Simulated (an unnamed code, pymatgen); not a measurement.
# What cell gives these lines?

A single-phase powder gives the lines below with X-rays of λ = 0.6887 Å. It contains Ga, Al and C.

The pattern is calculated, not measured: kinematic powder X-ray diffraction, neutral independent atoms without anomalous dispersion, Lorentz-polarisation factor of an unpolarised beam without monochromator (pymatgen; no thermal factor). Listed are lines of intensity 2 or more between 1° and 50°.

```
2θ (°)   d (Å)      I
 9.226  4.2817   17.4
13.061  3.0276    5.4
16.014  2.4720  100.0
18.512  2.1408   59.7
20.720  1.9148    8.2
22.723  1.7480    2.9
26.297  1.5138   42.3
27.923  1.4272    3.9
30.940  1.2910   44.1
32.353  1.2360   14.3
37.531  1.0704    6.3
38.731  1.0385    2.0
41.043  0.9823   15.6
42.159  0.9574   16.0
46.406  0.8740   10.7
49.403  0.8240    9.5
```

Find the lattice, the cell and the symmetry.

Take 1/d² = (2 sin θ/λ)² for each line. The values are whole multiples N of one number, 0.054546 Å⁻², so the metric is cubic with N = h² + k² + l².

```
2θ (°)  1/d² (Å⁻²)   N       hkl  a = d√N (Å)
 9.226     0.05455   1       100       4.2816
13.061     0.10909   2       110       4.2819
16.014     0.16363   3       111       4.2818
18.512     0.21818   4       200       4.2817
20.720     0.27273   5       210       4.2817
22.723     0.32729   6       211       4.2817
26.297     0.43638   8       220       4.2816
27.923     0.49091   9  221, 300       4.2817
30.940     0.60001  11       311       4.2817
32.353     0.65457  12       222       4.2817
37.531     0.87275  16       400       4.2817
38.731     0.92728  17  322, 410       4.2817
41.043     1.03639  19       331       4.2817
42.159     1.09092  20       420       4.2817
46.406     1.30909  24       422       4.2817
49.403     1.47274  27  511, 333       4.2817
```

Cell: a = 4.2817 Å; volume 78.5 Å³.

In the true structure no condition holds for general hkl: the lattice is primitive. The space group sets no further condition on zones or rows. Absences alone leave P23, Pm-3, P432, P-43m and Pm-3m; intensities must choose among them.

The lines alone don't give the cell's content. In the model, 1 formula unit of AlGa3C fills the cell, 15.7 Å³ a site, density 5.25 g/cm³.

The structure behind the pattern is AlGa3C in Pm-3m (no. 221):

```
site  atom    x    y    z
  3c    Ga  1/2    0  1/2
  1a    Al    0    0    0
  1b     C  1/2  1/2  1/2
```

The structure is made up (other elements in a known structure type) and was relaxed with DFT (PBEsol) in that symmetry; it need not be stable.

Run times and hardware (AlGa3C), all on 4 threads of Arm Neoverse V1, shared host:

| program | run | level | atoms | k-mesh | cutoff | wall time |
| --- | --- | --- | --- | --- | --- | --- |
| pymatgen | X-ray powder pattern | – | – | – | – | 1.6 s |
| unnamed code | cell relaxation | PBEsol | 5 | 7×7×7 | 420 eV | 5.5 s |

[Logs are printed without paths, hosts, clocks, repeated set-up lines and the standing remarks that a program may print on its own settings, such as how far it seeks lower states.]

[A formula made up here can match a known compound.]
